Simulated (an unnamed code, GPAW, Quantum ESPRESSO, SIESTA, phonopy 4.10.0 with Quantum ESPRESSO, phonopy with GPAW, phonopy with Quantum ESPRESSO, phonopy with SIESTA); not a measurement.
# LiW (Pm-3m): bases and programs for finite displacements

Aim: the phonons of LiW (Pm-3m) from the forces of several programs and bases.

Calculated with Quantum ESPRESSO 7.5; DFT LDA, scalar-relativistic, plane waves, JTH PAW pseudopotentials (first level).

The structure was built from a prototype and need not be the compound's stable phase.

## Step 1: Set-up

Symmetry: Pm-3m, No. 221, cubic system. The conventional cell has a = 3.270 Å, b = 3.270 Å, c = 3.270 Å, α = 90.00°, β = 90.00°, γ = 90.00°. Nearest to Li lie 8 W at 2.83 Å. Nearest to W lie 8 Li at 2.83 Å. Farther neighbours are not listed.

Coordinates:

```cif
data_structure
_symmetry_space_group_name_H-M 'Pm-3m'
_symmetry_Int_Tables_number 221
_cell_length_a 3.2698
_cell_length_b 3.2698
_cell_length_c 3.2698
_cell_angle_alpha 90.000
_cell_angle_beta 90.000
_cell_angle_gamma 90.000
_cell_volume 34.96
loop_
_atom_site_label
_atom_site_type_symbol
_atom_site_symmetry_multiplicity
_atom_site_Wyckoff_symbol
_atom_site_fract_x
_atom_site_fract_y
_atom_site_fract_z
_atom_site_occupancy
Li1 Li 1 a 0.00000 0.00000 0.00000 1
W1 W 1 b 0.50000 0.50000 0.50000 1
```

## Step 2: A first look

A cheap run with smearing and empty bands tells whether the crystal has a gap, which sets the smearing width and the k meshes later on.

This step: DFT PBEsol, scalar-relativistic, plane waves, PAW; PAW set soft_1 (unnamed code).

input.yaml reads:

```yaml
crystal:
  lattice:
    - [3.26981971, 0.0, 0.0]
    - [0.0, 3.26981971, 0.0]
    - [0.0, 0.0, 3.26981971]
  atoms:
    - { symbol: Li, position: [0.0, 0.0, 0.0] }
    - { symbol: W, position: [0.5, 0.5, 0.5] }
kpoints:
  mp_grid: { grid: [6, 6, 6] }
hamiltonian:
  xc: pbesol
  pseudopotentials: { kind: paw, paw: { folder: soft_1 }, xc_functional: pbe }
scf:
  occupations: { method: gaussian, width: 0.1 }
output:
  forces: true
  stress: true
  eigenvalues: true
```

Command:

```
$ dft run input.yaml --threads 4 --pin off --max-ram 17408MiB --backend cpu --events-out ev --progress --plain --runs-dir out
```

Numbers of over 12 decimals in the logs are rounded to 6 here.

Log:

```text
Engine: dft, aarch64-unknown-linux-gnu
Pseudopotentials: kind: paw
Pseudopotential: Li, paw, valence charge 3, recommended cutoff 420 eV (normal), soft_1/Li.paw
Pseudopotential: W, paw, valence charge 14, recommended cutoff 420 eV (normal), soft_1/W.paw
Functional definition: PBEsol
  exchange = pbesol_x
  correlation = pbesol_c
Crystal: 2 atoms, lattice volume = 34.960 Å³
Basis set: ecut = 420 eV, 691 PW (Γ), exchange–correlation on 48×48×48 points (8 copies of the dense FFT grid, shifted against one another)
Bands: 13, of which v1, the nominal top of the filled ones, is band 9 counted from 1 (8 counted from 0)
Symmetry: 48 space group operations
Space group: Pm-3m (ITA 221), of the structure as read, at distance tolerance 3.3e-5 Å
k-points: 20 of 216
Non-local potential: Li, projectors of the file, l = 0: 3, l = 1: 2, l = 2: 1
Non-local potential: W, projectors of the file, l = 0: 3, l = 1: 2, l = 2: 2, l = 3: 1
[...]
E_ewald      = -1429.053381
  E_core_change = 0.221858  (= ΣΔE_core)
  E_smearing   = -0.007502  (= −TS)
  E_closure    = 0.000000  (closes the sum)
  Σ components = -10457.549564   (vs F -10457.549564, Δ=0.00e0)
--- Forces (eV/Å), atoms counted from 1 ---
  atom   1  Li    -0.00000000     0.00000000     0.00000000
  atom   2  W      0.00000000     0.00000000     0.00000000
  max |Σ_I F_I| component: 8.41e-30 eV/Å
--- Stress (GPa, compression-positive) ---
      -23.852019       0.000000       0.000000
       -0.000000     -23.852019       0.000000
        0.000000       0.000000     -23.852019
  P = ⅓ Tr σ = -23.8520 GPa (-238.520 kbar)
--- Band table (eV; the first three rows and the last of 20) ---
  k-point 0: bands = [... 5 lower, 3.8272, 7.9777, 7.9777, 11.7411, 11.7411, 11.7411, 16.8867, 16.8867]
  k-point 1: bands = [... 5 lower, 4.2252, 8.0944, 8.2200, 11.1899, 11.1899, 11.7823, 15.7463, 17.8432]
  k-point 2: bands = [... 5 lower, 5.0950, 8.3451, 8.8027, 10.3709, 10.3709, 11.8664, 14.0547, 19.9088]
  k-point 19: bands = [... 5 lower, 7.5905, 7.5905, 7.5905, 13.0658, 13.0658, 14.9578, 14.9578, 14.9578]
[key lines of the parts left out:]
SCF converged after 7 iterations
Free energy (F): -10457.549564 eV
Fermi energy:    10.000069 eV
```

It took 0.42 s on 4 threads of Arm Neoverse V1, shared host; peak memory 0.27 GiB; 0.98 s of CPU time.

Numbers from this step:

```yaml
pressure: -23.85 GPa
volume_per_atom: 17.48 Å³
gap_on_the_k_mesh: 0 eV
```

No gap opens on this mesh, so smearing is kept; the start stands at -24 GPa.

## Step 3: The level's own cell, Quantum ESPRESSO LDA

A level has its own equilibrium cell, which is sought here; levels that aren't relaxed below take the first one's cell. Plane waves with JTH PAW potentials: the basis doesn't move with the atoms and converges with the cutoff.

This step: DFT LDA, scalar-relativistic, plane waves, JTH PAW pseudopotentials (Quantum ESPRESSO 7.5).

relax.py reads:

```python
import os
import numpy as np
from ase.io import read, write
from ase.calculators.espresso import Espresso, EspressoProfile
from ase.constraints import FixSymmetry
from ase.optimize import BFGS
from ase.filters import FrechetCellFilter

def calculator(label):
    return Espresso(profile=EspressoProfile(command='mpirun -n 4 pw.x -nk 4', pseudo_dir=os.path.abspath('pseudo')), directory=label,
                    pseudopotentials={'Li': 'Li.upf', 'W': 'W.upf'}, kpts=(14, 14, 14),
                    input_data=dict(ecutwfc=68.0, ecutrho=340.0, occupations='smearing', smearing='fd', degauss=0.00735, conv_thr=1e-10,
                                    mixing_beta=0.7, electron_maxstep=200, tprnfor=True, tstress=True))

atoms = read('POSCAR')
atoms.set_constraint(FixSymmetry(atoms, symprec=1e-3))
atoms.calc = calculator('relax')
opt = BFGS(FrechetCellFilter(atoms), trajectory='relax.traj')
if not opt.run(fmax=0.002, steps=80):
    raise RuntimeError('relaxation not converged')
print('cell', atoms.cell.cellpar().round(4), 'volume per atom', round(atoms.get_volume() / len(atoms), 4))
```

POSCAR reads:

```
Li W 
 1.0000000000000000
     3.2698197100000002    0.0000000000000000    0.0000000000000000
     0.0000000000000000    3.2698197100000002    0.0000000000000000
     0.0000000000000000    0.0000000000000000    3.2698197100000002
 Li  W  
   1   1
Direct
  0.0000000000000000  0.0000000000000000  0.0000000000000000
  0.5000000000000000  0.5000000000000000  0.5000000000000000
```

Command:

```
$ python relax.py
```

Log:

```text
[clock times left out]
Step          Energy          fmax
BFGS:    0   -10287.205986        2.783800
BFGS:    1   -10287.518565        2.461233
BFGS:    2   -10288.260260        0.321418
BFGS:    3   -10288.267968        0.110998
BFGS:    4   -10288.268834        0.003011
BFGS:    5   -10288.268830        0.000069
cell [ 2.9252  2.9252  2.9252 90.     90.     90.    ] volume per atom 12.5148
```

Hardware: 4 MPI ranks.

Step by step:

| step | energy less that of the first step (eV) | volume (Å³) |
| --- | --- | --- |
| 1 | 0.0000 | 34.96 |
| 2 | -0.3126 | 32.94 |
| 3 | -1.0543 | 24.40 |
| 4 | -1.0620 | 25.26 |
| 5 | -1.0628 | 25.04 |
| 6 | -1.0628 | 25.03 |

| conventional cell, symmetrised | before | after | change |
| --- | --- | --- | --- |
| a (Å) | 3.270 | 2.925 | -10.5 % |
| b (Å) | 3.270 | 2.925 | -10.5 % |
| c (Å) | 3.270 | 2.925 | -10.5 % |
| volume (Å³/atom) | 17.48 | 12.51 | -28.4 % |

Final coordinates:

```xyz
2
Lattice="2.9252 0.0000 0.0000 0.0000 2.9252 0.0000 0.0000 0.0000 2.9252" Properties=species:S:1:pos:R:3 pbc="T T T"
Li    0.0000    0.0000    0.0000
W     1.4626    1.4626    1.4626
```

Numbers from this step:

| Quantity | Value |
| --- | --- |
| volume per atom | 12.51 Å³ |

The cutoff is raised for this step, since the stress converges more slowly than the forces and a low one would shrink the cell.

## Step 4: Displaced cells, Quantum ESPRESSO LDA (own cell)

Moving one atom of a 2×2×2 supercell by 0.02 Å and reading all forces gives a row of force constants; symmetry keeps the number of cells small.

forces.py reads:

```python
import os
import numpy as np
from ase.io import read, write
from ase.calculators.espresso import Espresso, EspressoProfile
from glob import glob

def calculator(label):
    return Espresso(profile=EspressoProfile(command='mpirun -n 4 pw.x -nk 4', pseudo_dir=os.path.abspath('pseudo')), directory=label,
                    pseudopotentials={'Li': 'Li.upf', 'W': 'W.upf'}, kpts=(6, 6, 6),
                    input_data=dict(ecutwfc=50.0, ecutrho=250.0, occupations='smearing', smearing='fd', degauss=0.00735, conv_thr=1e-10,
                                    mixing_beta=0.7, electron_maxstep=200, tprnfor=True, tstress=False))

forces = []
for name in sorted(glob('POSCAR-*')):
    atoms = read(name, format='vasp')
    atoms.calc = calculator(name.replace('POSCAR', 'disp'))
    forces.append(atoms.get_forces())
    print(name, 'energy', round(atoms.get_potential_energy(), 6), 'eV  largest force', round(float(abs(forces[-1]).max()), 5), 'eV/A', flush=True)
np.save('forces.npy', np.array(forces))
```

POSCAR reads:

```
Li W 
 1.0000000000000000
     2.9251730999999994    0.0000000000000000    0.0000000000000000
     0.0000000000000000    2.9251730999999994    0.0000000000000000
     0.0000000000000000    0.0000000000000000    2.9251730999999994
 Li  W  
   1   1
Direct
  0.0000000000000000  0.0000000000000000  0.0000000000000000
  0.5000000000000000  0.5000000000000000  0.5000000000000000
```

displace.py reads:

```python
import phonopy
from phonopy.interface.calculator import read_crystal_structure, write_supercells_with_displacements

cell, info = read_crystal_structure('POSCAR', interface_mode='vasp')
ph = phonopy.Phonopy(cell, supercell_matrix=[2, 2, 2], primitive_matrix='P')
ph.generate_displacements(distance=0.02)
write_supercells_with_displacements('vasp', ph.supercell, ph.supercells_with_displacements)
ph.save('phonopy_disp.yaml')
print(len(ph.supercells_with_displacements), 'displaced supercells of', len(ph.supercell), 'atoms')
```

Command:

```
$ python displace.py
$ python forces.py
```

Log:

```text
POSCAR-001 energy -82306.019167 eV  largest force 0.15428 eV/A
POSCAR-002 energy -82306.020398 eV  largest force 0.08355 eV/A
```

The largest force components lie between 0.084 and 0.15 eV/Å. The forces are taken at 50 Ry, well under the cutoff of the relaxation, so they carry a larger basis error.

## Step 5: From forces to phonons, Quantum ESPRESSO LDA (own cell)

Forces over shifts give the constants, symmetry fills in the rest, and the drift of the forces is removed so that the acoustic modes vanish at Γ. Only wavevectors that fit the supercell are exact.

phonons.py reads:

```python
import numpy as np
import phonopy

ph = phonopy.load('phonopy_disp.yaml', produce_fc=False, is_nac=False)
f = np.load('forces.npy')
ph.forces = f - f.mean(axis=1, keepdims=True)
ph.produce_force_constants()
ph.symmetrize_force_constants()
ph.run_mesh([2, 2, 2], is_gamma_center=True)
for q, w, x in zip(ph.mesh.qpoints, ph.mesh.weights, ph.mesh.frequencies):
    print('q', np.round(q, 4), 'weight', w, 'THz', np.round(x, 3))
ph.run_mesh([15, 15, 15], is_gamma_center=True)
ph.run_thermal_properties(temperatures=[100, 300], cutoff_frequency=0.05)
for t, F, S, C in zip(*ph.thermal_properties.thermal_properties):
    print(f'T {t:.0f} K  F {F:.3f} kJ/mol  S {S:.3f} J/K/mol  Cv {C:.3f} J/K/mol')
```

Command:

```
$ python phonons.py
```

Log:

```text
q [0. 0. 0.] weight 1 THz [-0.     0.     0.    17.157 17.157 17.157]
q [-0.5  0.   0. ] weight 3 THz [-0.801  2.861  2.861 16.055 16.055 16.504]
q [-0.5 -0.5  0. ] weight 3 THz [-3.901 -3.901  2.045 16.913 16.913 17.13 ]
q [-0.5 -0.5 -0.5] weight 1 THz [-2.817 -2.817 -2.817 16.175 16.175 16.175]
T 100 K  F 9.757 kJ/mol  S 13.262 J/K/mol  Cv 10.348 J/K/mol
T 300 K  F 5.263 kJ/mol  S 31.223 J/K/mol  Cv 24.717 J/K/mol
```

Worked out from the results:

```yaml
share_of_modes_beyond_3i_cm_minus1_on_the_dense_interpolated_mesh: 0.2942
lowest_frequency_on_the_path: -130.1 cm⁻¹
highest_optical_zone_centre_mode_no_lo_to_term: 572.3 cm⁻¹
lowest_optical_zone_centre_mode: 572.3 cm⁻¹
lowest_mode_on_the_q_mesh_acoustic_ones_at_the_zone_centre_apart: -130.1 cm⁻¹
```

No LO-TO term; unit eigenvectors of the mass-weighted matrix. Modes at Γ, with each element's share of the kinetic energy:

| mode | frequency (cm⁻¹) | symmetry | Li % | W % |
| --- | --- | --- | --- | --- |
| 1 | 0.0 | T1u | 4 | 96 |
| 2 | 0.0 | T1u | 4 | 96 |
| 3 | 0.0 | T1u | 4 | 96 |
| 4 | 572.3 | T1u | 96 | 4 |
| 5 | 572.3 | T1u | 96 | 4 |
| 6 | 572.3 | T1u | 96 | 4 |

Displacements in mode 6 (572.3 cm⁻¹), the largest set to 1:
```
Li1  0.00  0.00  1.00
W2   0.00  0.00 -0.04
```

Frequencies (cm⁻¹) at each irreducible wavevector; negative means imaginary. Frequencies by wavevector:

| q (fractions) | star | mode 1 | mode 2 | mode 3 | mode 4 | mode 5 | mode 6 |
| --- | --- | --- | --- | --- | --- | --- | --- |
| 0 0 0 | 1 | 0 | 0 | 0 | 572.3 | 572.3 | 572.3 |
| -0.5 0 0 | 3 | -26.7 | 95.44 | 95.44 | 535.5 | 535.5 | 550.5 |
| -0.5 -0.5 0 | 3 | -130.1 | -130.1 | 68.2 | 564.2 | 564.2 | 571.4 |
| -0.5 -0.5 -0.5 | 1 | -93.96 | -93.96 | -93.96 | 539.5 | 539.5 | 539.5 |

Phonopy, no LO-TO term. The phonon branches at the labelled points (cm⁻¹):

| point | branch 1 | branch 2 | branch 3 | branch 4 | branch 5 | branch 6 |
| --- | --- | --- | --- | --- | --- | --- |
| Γ | 0 | 0 | 0 | 572 | 572 | 572 |
| halfway | -22 | 65 | 65 | 555 | 555 | 562 |
| X | -27 | 95 | 95 | 536 | 536 | 550 |
| halfway | -96 | -65 | 83 | 550 | 554 | 558 |
| M | -130 | -130 | 68 | 564 | 564 | 571 |
| halfway | -95 | 66 | 74 | 550 | 554 | 562 |
| Γ | 0 | 0 | 0 | 572 | 572 | 572 |
| halfway | -66 | -66 | 15 | 552 | 556 | 556 |
| R | -94 | -94 | -94 | 540 | 540 | 540 |
| halfway | -105 | -83 | 24 | 550 | 555 | 556 |
| X | -27 | 95 | 95 | 536 | 536 | 550 |
| jump to R | -94 | -94 | -94 | 540 | 540 | 540 |
| halfway | -114 | -114 | -46 | 552 | 552 | 556 |
| M | -130 | -130 | 68 | 564 | 564 | 571 |

The phonon branches as a text plot (rows in cm⁻¹):

```
    558 |*************************************  ********** ******
    528 |     *****                           ***      ****
    499 |
    470 |
    441 |
    411 |
    382 |
    353 |
    324 |
    294 |
    265 |
    236 |
    206 |
    177 |
    148 |
    119 |
     89 |     ********    ****       **                ***
     60 |   **    *   ****   ***    *  *             **        **
     31 | **                *   ** *                *         *
      2 |**                      **     *
    -28 |  ******  *            ** ***             *  * **
    -57 |        **        *  **      ****        *  * *    **
    -86 |          **     *  *           **************   **
   -115 |           *********              ***   ****       *****
         Γ      X      M          Γ            R        X|R     M
```

The phonon density of states has structure finer than the step of the table below, so its rows give means over 20 cm⁻¹, whole bins alone (the curve runs from -140 to 600 cm⁻¹). Peaks (cm⁻¹: height): Li 553.0: 0.143; W -102.5: 0.0299, 74.1: 0.0313.

Phonopy on the run's constants, 19x19x19 mesh, Gaussian sigma 5.3 cm-1. Table of phonon density of states by wavenumber; means over each step; values in 1/cm⁻¹/cell:

| wavenumber (cm⁻¹) | Li | W |
| --- | --- | --- |
| -120 | 4.6e-4 | 0.0139 |
| -100 | 6.9e-4 | 0.0271 |
| -80 | 4.3e-4 | 0.0183 |
| -60 | 2.4e-4 | 0.0127 |
| -40 | 1.3e-4 | 0.00871 |
| -20 | 5.1e-5 | 0.00391 |
| 0 | 2.1e-5 | 0.00186 |
| 20 | 5.4e-5 | 0.00428 |
| 40 | 1.1e-4 | 0.00952 |
| 60 | 1.5e-4 | 0.0194 |
| 80 | 1.1e-4 | 0.0244 |
| 100 | 4.6e-6 | 0.00270 |
| 120 | 0 | 2.3e-6 |
| 140 | 0 | 0 |
| 160 | 0 | 0 |
| 180 | 0 | 0 |
| 200 | 0 | 0 |
| 220 | 0 | 0 |
| 240 | 0 | 0 |
| 260 | 0 | 0 |
| 280 | 0 | 0 |
| 300 | 0 | 0 |
| 320 | 0 | 0 |
| 340 | 0 | 0 |
| 360 | 0 | 0 |
| 380 | 0 | 0 |
| 400 | 0 | 0 |
| 420 | 0 | 0 |
| 440 | 0 | 0 |
| 460 | 0 | 0 |
| 480 | 0 | 0 |
| 500 | 0 | 0 |
| 520 | 3.3e-4 | 1.5e-6 |
| 540 | 0.0442 | 4.4e-4 |
| 560 | 0.0980 | 0.00191 |
| 580 | 0.00507 | 1.3e-4 |

The thermal lines of the log leave the imaginary modes out and are not taken as results.

The lowest mode on the 2×2×2 mesh, acoustic ones at Γ apart, is imaginary, 130i cm⁻¹.

## Step 6: Relaxing the cell, GPAW LDA

A level has its own equilibrium cell, which is sought here; levels that aren't relaxed below take the first one's cell. Plane waves don't move with the atoms and converge with the cutoff; the PAW setups add fixed atomic parts.

This step: DFT LDA, scalar-relativistic, plane waves, GPAW PAW setups (GPAW 26.7.0).

relax.py reads:

```python
import os
import numpy as np
from ase.io import read, write
from gpaw import GPAW, PW, FermiDirac
from ase.constraints import FixSymmetry
from ase.optimize import BFGS
from ase.filters import FrechetCellFilter

def calculator(label):
    return GPAW(mode=PW(850), xc='LDA', kpts={'size': (14, 14, 14), 'gamma': True}, occupations=FermiDirac(0.1),
                convergence={'forces': 1e-4, 'density': 1e-7}, maxiter=200, txt=label + '.txt')

atoms = read('POSCAR')
atoms.set_constraint(FixSymmetry(atoms, symprec=1e-3))
atoms.calc = calculator('relax')
opt = BFGS(FrechetCellFilter(atoms), trajectory='relax.traj')
if not opt.run(fmax=0.002, steps=80):
    raise RuntimeError('relaxation not converged')
print('cell', atoms.cell.cellpar().round(4), 'volume per atom', round(atoms.get_volume() / len(atoms), 4))
```

POSCAR is that of step 4.

Command:

```
$ mpirun -n 4 gpaw python relax.py
```

Log:

```text
[clock times left out]
Step          Energy          fmax
BFGS:    0      -12.722828        0.093274
BFGS:    1      -12.723151        0.068412
BFGS:    2      -12.723532        0.000539
cell [ 2.9325  2.9325  2.9325 90.     90.     90.    ] volume per atom 12.609
cell [ 2.9325  2.9325  2.9325 90.     90.     90.    ] volume per atom 12.609
cell [ 2.9325  2.9325  2.9325 90.     90.     90.    ] volume per atom 12.609
cell [ 2.9325  2.9325  2.9325 90.     90.     90.    ] volume per atom 12.609
```

Step by step:

| step | energy less that of the first step (eV) | volume (Å³) |
| --- | --- | --- |
| 1 | 0.0000 | 25.03 |
| 2 | -0.0003 | 25.08 |
| 3 | -0.0007 | 25.22 |

| conventional cell, symmetrised | before | after | change |
| --- | --- | --- | --- |
| a (Å) | 2.925 | 2.932 | +0.3 % |
| b (Å) | 2.925 | 2.932 | +0.3 % |
| c (Å) | 2.925 | 2.932 | +0.3 % |
| volume (Å³/atom) | 12.51 | 12.61 | +0.8 % |

The relaxed structure:

```xyz
2
Lattice="2.9325 0.0000 0.0000 0.0000 2.9325 0.0000 0.0000 0.0000 2.9325" Properties=species:S:1:pos:R:3 pbc="T T T"
Li    0.0000    0.0000    0.0000
W     1.4662    1.4662    1.4662
```

Numbers from this step:

* volume per atom: 12.61 Å³

Its volume is 0.8 % above that of the first level. The cutoff is raised for this step, since the stress converges more slowly than the forces and a low one would shrink the cell.

## Step 7: Forces on displaced supercells, GPAW LDA (own cell)

forces.py reads:

```python
import os
import numpy as np
from ase.io import read, write
from gpaw import GPAW, PW, FermiDirac
from glob import glob
from ase.parallel import parprint, world

def calculator(label):
    return GPAW(mode=PW(650), xc='LDA', kpts={'size': (6, 6, 6), 'gamma': True}, occupations=FermiDirac(0.1),
                convergence={'forces': 1e-4, 'density': 1e-7}, maxiter=200, txt=label + '.txt')

forces = []
for name in sorted(glob('POSCAR-*')):
    atoms = read(name, format='vasp')
    atoms.calc = calculator(name.replace('POSCAR', 'disp'))
    forces.append(atoms.get_forces())
    parprint(name, 'energy', round(atoms.get_potential_energy(), 6), 'eV  largest force', round(float(abs(forces[-1]).max()), 5), 'eV/A', flush=True)
if world.rank == 0:
    np.save('forces.npy', np.array(forces))
```

POSCAR reads:

```
Li W 
 1.0000000000000000
     2.9324938000000014    0.0000000000000000    0.0000000000000000
     0.0000000000000000    2.9324938000000014    0.0000000000000000
     0.0000000000000000    0.0000000000000000    2.9324938000000014
 Li  W  
   1   1
Direct
  0.0000000000000000  0.0000000000000000  0.0000000000000000
  0.4999999999999999  0.4999999999999999  0.4999999999999999
```

displace.py is that of step 4.

Command:

```
$ python displace.py
$ mpirun -n 4 gpaw python forces.py
```

Log:

```text
POSCAR-001 energy -101.542103 eV  largest force 0.15621 eV/A
POSCAR-002 energy -101.543369 eV  largest force 0.08787 eV/A
```

Numbers from this step:

```yaml
net_force_left_over_by_displaced_cell: 0, 0 eV/Å
```

The largest force components lie between 0.088 and 0.16 eV/Å. The forces are taken at 650 eV, well under the cutoff of the relaxation, so they carry a larger basis error.

(Continued in part 2 of 3.)

[Host names and launcher messages were left out of these logs when they were recorded.]

[Logs are printed without paths, hosts, clocks, repeated set-up lines and the standing remarks that a program may print on its own settings, such as how far it seeks lower states.]

[Hosts, paths, dates, database ids (printed as entryN), source tags and the programs' standing remarks are cut or masked in the printed files.]
